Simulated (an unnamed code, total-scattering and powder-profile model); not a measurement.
**CuNiS2: G(r) from the structure**

Space group P-42m (no. 111), a = 5.0581 Å, c = 5.0291 Å.

| site | atom | x | y | z |
| --- | --- | --- | --- | --- |
| 1c | Cu | 0 | 0 | 1/2 |
| 1a | Cu | 0 | 0 | 0 |
| 2e | Ni | 0 | 1/2 | 0 |
| 4n | S | 0.2662 | 0.7338 | 0.2491 |

The structure is made up (other elements in a known structure type) and was relaxed with DFT (PBEsol) in that symmetry; it need not be stable.

Simulated PDF in the usual small-box form: Gaussian pair peaks weighted by bi bj/⟨b⟩² (atomic numbers for X-rays), the baseline −4πρ₀r, resolution damping and a Fourier cut at Qmax. Settings: X-ray weights (bi = Z), Uiso Cu 0.0041, Ni 0.0044, S 0.0056 Å², Qmax 18 Å⁻¹, Qdamp 0.06 Å⁻¹, Qbroad 0 Å⁻¹, δ₂ 1 Å², r up to 15.0 Å.

Q: Where are the maxima of G(r), and which pairs make the first ones?

| maximum (Å) | G (Å⁻²) | heaviest pairs near it |
| --- | --- | --- |
| 2.23 | 3.9 | Cu–S 2.282 Å, 4 per Cu on average; Ni–S 2.187 Å, 4 per Ni on average |
| 3.58 | 4.3 | Cu–Ni 3.566 Å, 4 per Cu on average; Ni–Ni 3.577 Å, 4 per Ni on average; S–S 3.458 to 3.691 Å, 8 per S on average |
| 4.17 | 5.0 | Cu–S 4.144 to 4.225 Å, 12 per Cu on average; Ni–S 4.092 to 4.290 Å, 12 per Ni on average |

Weights bi bj/⟨b⟩² an atom pair: Cu–Cu 1.70, Cu–Ni 1.64, Cu–S 0.94, Ni–Ni 1.58, Ni–S 0.90, S–S 0.52.

Further pairs under 3.3 Å, not among the heaviest above: Cu–Cu 2.515 Å, 2 per Cu; Cu–Ni 2.529 Å, 2 per Cu.

Maxima of clear prominence from the shortest distance on, r in Å (G in Å⁻²): 2.23 (3.9), 3.58 (4.3), 4.17 (5.0), 5.04 (1.2), 5.56 (5.5), 6.17 (4.1), 6.58 (1.7), 7.14 (1.6), 7.53 (8.4), 7.98 (0.8), 9.05 (3.9), 9.55 (6.2), 10.38 (1.3), 10.82 (2.1), 11.49 (5.5), 11.97 (-1.7), 12.48 (3.1), 12.91 (4.0), 13.62 (3.3), 14.44 (4.9).

Partial contributions at the maxima (each with its share of the baseline):

| r (Å) | Cu-Cu | Cu-Ni | Cu-S | Ni-Ni | Ni-S | S-S |
| --- | --- | --- | --- | --- | --- | --- |
| 2.25 | -0.3 | -0.6 | 2.7 | -0.2 | 2.4 | -0.2 |
| 3.60 | -0.3 | 2.8 | -0.7 | 1.4 | -0.6 | 1.5 |
| 4.15 | -0.3 | -0.7 | 3.9 | -0.4 | 2.9 | -0.4 |
| 5.05 | 1.5 | -0.7 | -0.8 | 1.4 | -0.7 | 0.6 |
| 5.55 | 1.1 | 2.1 | 1.3 | -0.4 | 1.9 | -0.5 |
| 6.15 | -0.4 | 3.0 | -1.1 | 1.4 | -1.0 | 2.1 |
| 6.60 | -0.6 | -1.0 | 2.0 | -0.4 | 2.2 | -0.6 |
| 7.15 | 2.1 | -0.8 | -1.2 | 1.8 | -1.1 | 0.7 |
| 7.55 | 1.5 | 2.9 | 2.9 | -0.4 | 2.0 | -0.7 |
| 8.00 | -0.5 | 1.8 | -1.2 | 0.9 | -1.1 | 0.7 |
| 9.05 | 0.5 | 0.9 | 2.0 | -0.6 | 1.8 | -0.8 |
| 9.55 | -0.6 | 1.8 | 1.8 | 0.9 | 1.0 | 1.3 |

Cost of the run (unnamed code, cell relaxation, PBEsol, spin-polarised, CuNiS2, 8 atoms, k-mesh 5×5×5, cutoff 420 eV): 71 s of wall time on 4 threads of Arm Neoverse V2, shared host.

[A formula made up here can match a known compound.]
